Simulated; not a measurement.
# Quasiparticle gap of ZrS2 (2H monolayer)

Aim: the quasiparticle gap of ZrS2 (2H monolayer), starting from PBEsol.

Calculated with an electronic-structure code; PBEsol, then G0W0 on it, plane waves, PAW.

**1. The structure**

The cell holds 3 atoms: 1 Zr and 2 S. Its edges and angles: a = 3.652 Å, b = 3.652 Å, c = 34.300 Å, α = 90.0°, β = 90.0°, γ = 120.0°. Vacuum lies along c.

The start is a generated structure, not a measured one. The Coulomb interaction is cut off across the vacuum.

**2. Relaxation**

A relaxation at this level of theory: leftover forces would pass straight into the levels.

This step: DFT, PBEsol, plane waves, PAW; PAW set soft_1.

The input, input.yaml:

```yaml
crystal:
  lattice:
    - [3.65204375, 0.0, 0.0]
    - [-1.826021875, 3.1627626632, 0.0]
    - [0.0, 0.0, 34.3]
  atoms:
    - { symbol: Zr, position: [0.3333333333, 0.6666666667, 0.5] }
    - { symbol: S, position: [0.6666666667, 0.3333333333, 0.5519792274] }
    - { symbol: S, position: [0.6666666667, 0.3333333333, 0.4480207726] }
  periodic: [true, true, false]
kpoints:
  mp_grid: { grid: [6, 6, 1] }
hamiltonian:
  xc: pbesol
  pseudopotentials: { kind: paw, paw: { folder: soft_1 }, xc_functional: pbe }
scf:
  occupations: { method: fermi_dirac, width: 0.02 }
relax:
  f_tol: 0.01
  max_steps: 100
  cell: {}
```

The run is started by

```console
$ dft run input.yaml --threads 4 --pin off --max-ram 17510MiB --backend cpu --events-out ev --progress --plain --runs-dir out
```

Numbers of over 12 decimals in the logs are rounded to 6 here.

Output:

```text
Engine: dft, aarch64-unknown-linux-gnu
Pseudopotentials: kind: paw
Pseudopotential: Zr, paw, valence charge 12, recommended cutoff 420 eV (normal), soft_1/Zr.paw
Pseudopotential: S, paw, valence charge 6, recommended cutoff 420 eV (normal), soft_1/S.paw
Functional definition: PBEsol
  exchange = pbesol_x
  correlation = pbesol_c
Crystal: 3 atoms, lattice volume = 396.184 Å³
Basis set: ecut = 420 eV, 7627 PW (Γ), exchange–correlation on 50×50×480 points (8 copies of the dense FFT grid, shifted against one another)
Bands: 16, of which v1, the nominal top of the filled ones, is band 12 counted from 1 (11 counted from 0)
Symmetry: 12 space group operations
Space group: P-6m2 (ITA 187), of the structure as read, at distance tolerance 7.3e-5 Å
k-points: 7 of 36 (time reversal used)
Non-local potential: Zr, projectors of the file, l = 0: 3, l = 1: 2, l = 2: 2, l = 3: 1
Non-local potential: S, projectors of the file, l = 0: 2, l = 1: 2, l = 2: 1
PAW form: soft (Blöchl's): semilocal exchange-correlation on the pseudo side does not see the compensation charge
PAW frozen core: Zr, regenerated for the run's functional, and the local potential with it (the file was generated under x = pbe(κ = 0.804, μ = 0.219515), c = pbe(β = 0.066725))
PAW frozen core: S, regenerated for the run's functional, and the local potential with it (the file was generated under x = pbe(κ = 0.804, μ = 0.219515), c = pbe(β = 0.066725))
PAW one-centre angular grid: Zr, 590 points (default); XC on 64 Gauss nodes
PAW one-centre angular grid: S, 110 points (default); XC on 64 Gauss nodes
Initial density: superposition of atomic densities (neutral atoms: chi_scale 0, normalization atom)
Initial wavefunctions: pseudopotential atomic-orbital guess
Functional: x = pbesol(κ = 0.804, μ = 0.123457), c = pbesol(β = 0.046)
SCF iter   1: F=—  HF=-5902.653277 eV  |F-HF|=—  |Δ(HF+E_count)|=         —  Δρ=2.10e-2  dr2=3.86e0  ethr=3.10e-3  ⟨swp⟩=16.6  Hψ=1132  notcnv=0
preconditioner: auto → Resta (q_TF=auto, 1.710 Å⁻¹)  ε∞=1.9  [insulator: Δε(μ)=1.712 eV  Ē_g=7.768 eV  σ=0.020 eV  W_gap=1.00  n_scr=18 (ndim 8)  ℏωp=7.5 eV  f_vac=0.773  D(μ)=0.00/eV (n_scr^D=0)  ε∞_Penn≈1.9  vacuum switching on, ρ_ref=4.4e-3 e/Å³]
SCF iter   2: F=—  HF=-5902.288696 eV  |F-HF|=—  |Δ(HF+E_count)|=   3.65e-1  Δρ=1.76e-2  dr2=4.41e0  ethr=3.10e-3  ⟨swp⟩=6.0  Hψ=423  notcnv=0
SCF iter   3: F=—  HF=-5901.792192 eV  |F-HF|=—  |Δ(HF+E_count)|=   4.97e-1  Δρ=7.16e-3  dr2=3.46e-1  ethr=3.10e-3  ⟨swp⟩=4.6  Hψ=291  notcnv=0
SCF iter   4: F=—  HF=-5901.731928 eV  |F-HF|=—  |Δ(HF+E_count)|=   6.03e-2  Δρ=2.21e-3  dr2=1.50e-2  ethr=1.44e-3  ⟨swp⟩=2.7  Hψ=225  notcnv=0
SCF iter   5: F=—  HF=-5901.733477 eV  |F-HF|=—  |Δ(HF+E_count)|=   1.55e-3  Δρ=5.25e-4  dr2=1.08e-3  ethr=6.23e-5  ⟨swp⟩=3.3  Hψ=279  notcnv=0
SCF iter   6: F=—  HF=-5901.733670 eV  |F-HF|=—  |Δ(HF+E_count)|=   1.93e-4  Δρ=3.79e-4  dr2=1.05e-3  ethr=4.48e-6  ⟨swp⟩=3.1  Hψ=285  notcnv=0
SCF iter   7: F=—  HF=-5901.733431 eV  |F-HF|=—  |Δ(HF+E_count)|=   2.39e-4  Δρ=2.09e-4  dr2=3.02e-4  ethr=4.39e-6  ⟨swp⟩=2.3  Hψ=142  notcnv=0
SCF iter   8: F=—  HF=-5901.733360 eV  |F-HF|=—  |Δ(HF+E_count)|=   7.11e-5  Δρ=1.30e-5  dr2=1.04e-6  ethr=1.26e-6  ⟨swp⟩=3.3  Hψ=228  notcnv=0
SCF iter   9: F=—  HF=-5901.733392 eV  |F-HF|=—  |Δ(HF+E_count)|=   3.25e-5  Δρ=3.14e-6  dr2=6.23e-8  ethr=4.17e-10  ⟨swp⟩=6.3  Hψ=755  notcnv=0
SCF iter  10: F=-5901.733392 eV  HF=-5901.733392 eV  |F-HF|=8.15e-9  |Δ(HF+E_count)|=   3.19e-9  Δρ=1.37e-6  dr2=1.02e-8  ethr=2.60e-10  ⟨swp⟩=3.9  Hψ=492  notcnv=0
SCF 1 converged in 10 iterations: F = -5901.733392 eV  dr2 = 1.02e-8
  greatest PAW one-centre occupation: 0.995 electrons in one spin orbital (limit 2), on the Zr atom at site 0 (counted from 0), in its partial waves of l = 0
relax step   1: F+E_penalty+E_count = -5901.73339196 eV  Δ(F+E_penalty+E_count) = +0.000e0 eV  max|allowed force component| = 2.793e0 eV/Å  Δτ_max = 0.0000 Å  P = -6.464 N/m  Ω = 396.184 Å³  fix = [c, alpha, beta]  reactions: c -0.000 N/m  (10 SCF iters, dr2 threshold 1.00e-7 eV, accepted)
[...]
relax step   2: F+E_penalty+E_count = -5902.48688875 eV  Δ(F+E_penalty+E_count) = -7.535e-1 eV  max|allowed force component| = 6.339e-1 eV/Å  Δτ_max = 0.1980 Å  P = -4.082 N/m  Ω = 392.036 Å³  energy of the carried Pulay correction = +5.281e-5 eV  fix = [c, alpha, beta]  reactions: c -0.000 N/m  (7 SCF iters, dr2 threshold 3.00e-7 eV, accepted)
[...]
relax step   3: F+E_penalty+E_count = -5902.57926890 eV  Δ(F+E_penalty+E_count) = -9.238e-2 eV  max|allowed force component| = 3.591e-1 eV/Å  Δτ_max = 0.0444 Å  P = +0.078 N/m  Ω = 371.808 Å³  energy of the carried Pulay correction = +3.186e-4 eV  fix = [c, alpha, beta]  reactions: c +0.000 N/m  (7 SCF iters, dr2 threshold 3.00e-7 eV, accepted)
[...]
relax step   4: F+E_penalty+E_count = -5902.58854681 eV  Δ(F+E_penalty+E_count) = -9.278e-3 eV  max|allowed force component| = 1.675e-2 eV/Å  Δτ_max = 0.0274 Å  P = -0.041 N/m  Ω = 369.270 Å³  energy of the carried Pulay correction = +3.529e-4 eV  fix = [c, alpha, beta]  reactions: c -0.000 N/m  (6 SCF iters, dr2 threshold 3.00e-7 eV, accepted)
[...]
relax step   5: F+E_penalty+E_count = -5902.58856848 eV  Δ(F+E_penalty+E_count) = -2.167e-5 eV  max|allowed force component| = 1.014e-4 eV/Å  Δτ_max = 0.0009 Å  P = +0.003 N/m  Ω = 369.145 Å³  energy of the carried Pulay correction = +3.546e-4 eV  fix = [c, alpha, beta]  reactions: c +0.000 N/m  (4 SCF iters, dr2 threshold 1.75e-8 eV, accepted)
[...]
relax step   6: F+E_penalty+E_count = -5902.58821045 eV  Δ(F+E_penalty+E_count) = +3.580e-4 eV  max|allowed force component| = 3.877e-5 eV/Å  Δτ_max = 0.0000 Å  P = +0.003 N/m  Ω = 369.145 Å³  fix = [c, alpha, beta]  reactions: c +0.000 N/m  stress off target by 3.35e-3 N/m on what of the cell is left free  SCF on the basis re-selected at this cell (its energy is not comparable with the rows above)  (6 SCF iters)
basis re-selected at this cell: Δ(F+E_penalty+E_count) = +3.580e-4 eV, ΔP = +0.000 N/m vs the last step (what re-selecting the basis moved, of the pressure what is left beyond the Pulay correction that the steps carried, after the strain that the cell walked since its last selection, with what the two solves' SCF thresholds leave and, on support functions, any second-order correction that the steps lacked; it is no measure of the basis error at this ecutwfc). The dense FFT grid was sized anew with the basis: this SCF ran on 24×24×240 points, the steps before it on 25×25×240, so part of this shift can come from that change (see relax.cell in the input reference). [rest of the remark cut]
SCF converged after 6 iterations
Free energy (F): -5902.588210 eV
Harris-Foulkes:  -5902.588210 eV  (|F-HF|=9.09e-13)
Internal energy: -5902.588210 eV  (E = F + TS)
E sigma→0 (E₀):  -5902.588210 eV
Fermi energy:    -6.403862 eV
--- Per-component energies (eV) ---
  E_band       = -487.485912
  E_kinetic    = 527.470781
  E_local      = -35593.099311  (includes V_loc(G=0)·N_el)
  E_nonlocal   = 144.335504
  E_hartree    = 17448.065576
  E_xc         = -330.061415
  E_vxc        = -347.928093  (∫ρ·V_xc dr)
  E_paw        = -4094.058017  (= ΣΔE_a)
  E_vpaw       = -114.395713  (= ΣTr[D̂ρ^β])
  E_aug_tail   = -0.000024  (compensation charges beyond the density's cutoff)
  E_ewald      = 15994.469076
  E_core_change = 0.289620  (= ΣΔE_core)
  E_smearing   = -0.000000  (= −TS)
  E_closure    = 0.000000  (closes the sum)
  Σ components = -5902.588210   (vs F -5902.588210, Δ=0.00e0)
--- Forces (eV/Å), atoms counted from 1 ---
  atom   1  Zr     0.00000000    -0.00000000     0.00000000
  atom   2  S      0.00000000    -0.00000000     0.00003877
  atom   3  S      0.00000000    -0.00000000    -0.00003877
  max |Σ_I F_I| component: 3.52e-16 eV/Å
--- 2D stress c σ (N/m, compression-positive) ---
        0.003349      -0.000000       0.000000
       -0.000000       0.003349       0.000000
        0.000000       0.000000       0.000000
  P = ½ c Tr σ = 0.0033 N/m
--- Relaxed structure (5 steps of the walk, 5 accepted, 1 SCFs on fresh bases) ---
  F+E_penalty+E_count = -5902.58821045 eV   max|allowed force component| = 3.877e-5 eV/Å   (the final SCF, on the basis selected at the relaxed cell)
  cell:  # Å, volume = 369.1452 Å³
    - [3.525220, 0.0, 0]
    - [-1.762610, 3.052930, 0]
    - [0, 0, 34.3]
  atoms:
    - { symbol: Zr, position: [0.333333, 0.666667, 0.5] }
    - { symbol: S, position: [0.666667, 0.333333, 0.545684] }
    - { symbol: S, position: [0.666667, 0.333333, 0.454316] }
```

The job ended after 7.4 s (4 threads of Arm Neoverse V1, shared host; peak memory 0.55 GiB; 27 s of CPU time).

Relaxation path:

| step | energy less that of the first step (eV) | largest force component (eV/Å) | volume (Å³) |
| --- | --- | --- | --- |
| 1 | 0.0000 | 2.7932 | 396.18 |
| 2 | -0.7535 | 0.6339 | 392.04 |
| 3 | -0.8459 | 0.3591 | 371.81 |
| 4 | -0.8552 | 0.0168 | 369.27 |
| 5 | -0.8552 | 0.0001 | 369.15 |
| 6* | -0.8548 | 0.0000 | 369.15 |

Relaxation steps marked * repeat the geometry before them on a plane-wave basis chosen anew for their cell, so energy and pressure can jump there.

The run keeps the 12 symmetry operations that it works with, so distortions that break them were not tested.

```
cell as run  before  after  change
      a (Å)   3.652  3.525  -3.5 %
      b (Å)   3.652  3.525  -3.5 %
```

The atoms that moved most (Å, along periodic axes as changes of fractional coordinates times the final cell, across vacuum about the mean position):

```
atom     dx     dy      dz  length
  S3  0.000  0.000   0.216   0.216
  S2  0.000  0.000  -0.216   0.216
```

The relaxed structure:

```cif
data_structure
_symmetry_space_group_name_H-M 'P 1'
_symmetry_Int_Tables_number 1
_cell_length_a 3.5252
_cell_length_b 3.5252
_cell_length_c 34.3000
_cell_angle_alpha 90.000
_cell_angle_beta 90.000
_cell_angle_gamma 120.000
_cell_volume 369.15
loop_
_atom_site_label
_atom_site_type_symbol
_atom_site_fract_x
_atom_site_fract_y
_atom_site_fract_z
_atom_site_occupancy
Zr1 Zr 0.33333 0.66667 0.50000 1
S2 S 0.66667 0.33333 0.54568 1
S3 S 0.66667 0.33333 0.45432 1
```

**3. Bands along the symmetry lines**

Levels along a band path, at the cheap level, show where the edges lie and whether the meshes to come will hold them.

The cell differs from the one that the last finished run ended in (c 34.300 → 29.500 Å).

The input, input.yaml:

```yaml
crystal:
  lattice:
    - [3.5252198876, 0.0, 0.0]
    - [-1.7626099438, 3.0529299766, 0.0]
    - [0.0, 0.0, 29.5]
  atoms:
    - { symbol: Zr, position: [0.3333333333, 0.6666666667, 0.5] }
    - { symbol: S, position: [0.6666666667, 0.3333333333, 0.5531178447] }
    - { symbol: S, position: [0.6666666667, 0.3333333333, 0.4468821553] }
  periodic: [true, true, false]
kpoints:
  mp_grid: { grid: [6, 6, 1] }
  band_path:
    path:
      - [0, 0, 0]
      - [0.5, 0, 0]
      - [0.3333333333333, 0.3333333333333, 0]
      - [0, 0, 0]
    npoints: 10
hamiltonian:
  xc: pbesol
  pseudopotentials: { kind: paw, paw: { folder: soft_1 }, xc_functional: pbe }
scf:
  occupations: { method: fermi_dirac, width: 0.02 }
  n_extra_bands: 5
output:
  eigenvalues: true
  forces: true
  stress: true
  write_density: true
  write_potential: true
  elf: true
  volumetric_format: npy
```

Output:

```text
[...]
Crystal: 3 atoms, lattice volume = 317.486 Å³
Basis set: ecut = 420 eV, 6153 PW (Γ), exchange–correlation on 48×48×400 points (8 copies of the dense FFT grid, shifted against one another)
Bands: 17, of which v1, the nominal top of the filled ones, is band 12 counted from 1 (11 counted from 0)
Symmetry: 12 space group operations
[...]
k-points: 7 of 36 (time reversal used)
[...]
SCF iter   1: F=—  HF=-5903.359082 eV  |F-HF|=—  |Δ(HF+E_count)|=         —  Δρ=2.22e-2  dr2=2.49e0  ethr=3.10e-3  ⟨swp⟩=18.3  Hψ=1344  notcnv=0
[...]
SCF iter   9: F=-5902.588210 eV  HF=-5902.588210 eV  |F-HF|=3.26e-8  |Δ(HF+E_count)|=   7.74e-7  Δρ=2.12e-6  dr2=3.82e-8  ethr=4.17e-10  ⟨swp⟩=26.1  Hψ=1591  notcnv=0
SCF 1 converged in 9 iterations: F = -5902.588210 eV  dr2 = 3.82e-8
[...]
NSCF: frozen V_eff on 31 k-points
SCF converged after 9 iterations
Free energy (F): -5902.588210 eV
[...]
Internal energy: -5902.588210 eV  (E = F + TS)
E sigma→0 (E₀):  -5902.588210 eV
Fermi energy:    -6.403641 eV
[...]
--- Forces (eV/Å), atoms counted from 1 ---
  atom   1  Zr     0.00000000    -0.00000000    -0.00000000
  atom   2  S      0.00000000    -0.00000000     0.00014138
  atom   3  S      0.00000000    -0.00000000    -0.00014138
  max |Σ_I F_I| component: 3.70e-16 eV/Å
--- 2D stress c σ (N/m, compression-positive) ---
        0.003861       0.000000       0.000000
        0.000000       0.003861       0.000000
        0.000000       0.000000       0.000000
  P = ½ c Tr σ = 0.0039 N/m
--- Band table (eV; the first three rows and the last of 7) ---
  k-point 0: bands = [... 8 lower, -8.4082, -7.4146, -7.4146, -7.1995, -4.4537, -2.9821, -2.9821, -2.8580, ... 1 higher]
  k-point 1: bands = [... 8 lower, -8.3220, -8.1440, -7.8371, -6.9197, -5.0503, -2.9915, -2.9554, -2.9139, ... 1 higher]
  k-point 2: bands = [... 8 lower, -9.3451, -8.4690, -7.6411, -7.1454, -5.9147, -2.9254, -2.5734, -2.2459, ... 1 higher]
  k-point 6: bands = [... 8 lower, -9.4260, -9.2158, -8.3228, -7.4524, -5.2562, -3.7119, -1.6328, -1.5290, ... 1 higher]
```

Run time: 3.4 s. Hardware: 4 threads; peak memory 0.51 GiB.

This step gave:

```yaml
filled_bands: 12
gap: 0.9009 eV
valence_top_at: k = (0.133, 0.133, 0.000)
conduction_bottom_at: k = (0.400, 0.000, 0.000)
least_direct_gap: 1.126 eV
cell_height: 29.5 Å
thickness_between_outer_atoms: 3.134 Å
ionisation_potential_top_face: 6.851 eV
electron_affinity_top_face: 5.950 eV
```

The gap is indirect, with the least direct gap 0.23 eV higher.

Electronic bands along the path, in eV, zero at the top of the highest nominally filled band:

```
  point  band 9  band 10  band 11  band 12  band 13  band 14  band 15  band 16
      Γ   -1.56    -0.56    -0.56    -0.35     2.40     3.87     3.87     3.99
halfway   -2.02    -1.33    -1.03    -0.17     1.27     3.83     4.08     4.21
      M   -2.56    -1.87    -0.57    -0.39     0.98     4.20     4.52     4.95
halfway   -2.51    -1.69    -1.40    -0.44     1.21     3.79     4.84     5.30
      K   -2.58    -2.37    -1.47    -0.60     1.59     3.14     5.22     5.32
halfway   -2.24    -1.64    -1.13    -0.05     1.12     3.74     4.20     4.25
      Γ   -1.56    -0.56    -0.56    -0.35     2.40     3.87     3.87     3.99
```

Valence density in the ca plane at fractional y = 0.333, with atoms of S within 0.2 Å of it. It is the smooth field of the valence electrons, not physical close to the nuclei.

Ten even steps from '0' (0.0 e/Å³) to '9' (1.1 e/Å³), each cell a mean:
```
00000000000000000125654212356531000000000000
00000000000000000269996312589983100000000000
00000000000000000387278322694495100000000000
00000000000000000379697312597794100000000000
00000000000000000147985212479862000000000000
00000000000000000012332222233320000000000000
00000000000000000000111232211100000000000000
00000000000000000000011233211000000000000000
00000000000000000001222222222110000000000000
```
Columns run along c (16.0 Å, from fractional 0.20 to 0.74 of the cell), rows up along a (3.5 Å). Atoms in or near the plane, at fractional coordinates: S at (0.55, 0.67), S at (0.45, 0.67).

ELF in the ca plane at fractional y = 0.333, with atoms of S within 0.2 Å of it. It is the smooth field of the valence electrons, not physical close to the nuclei.

Ten even steps from '0' (0.00) to '9' (0.93), each cell a mean:
```
00000000000000135789987312689988641000000000
00000000000000258997578523786699863100000000
00000000000001368993037624750189974200000000
00000000000001368995148624762389974100000000
00000000000000247899888513788899852100000000
00000000000000013578875211478876420000000000
00000000000000000112321122123321000000000000
00000000000000000001111132111100000000000000
00000000000000001345653111246653200000000000
```
Columns run along c (16.0 Å, from fractional 0.20 to 0.74 of the cell), rows up along a (3.5 Å). Atoms in or near the plane, at fractional coordinates: S at (0.55, 0.67), S at (0.45, 0.67).

(Continued in part 2 of 2.)

[Paths, hosts, dates, memory and timing lines, banners, echoed tables and standing remarks are left out of the program output.]

[Logs are printed without paths, hosts, clocks, repeated set-up lines and the standing remarks that a program may print on its own settings, such as how far it seeks lower states.]

[Runs of the session that timed out or met a known fault of the program may be left out.]

[Cells called generated may have been cut or substituted from an entry of the Crystallography Open Database or the Materials Project.]

[Hosts, paths, dates, database ids (printed as entryN), source tags and the programs' standing remarks are cut or masked in the printed files.]
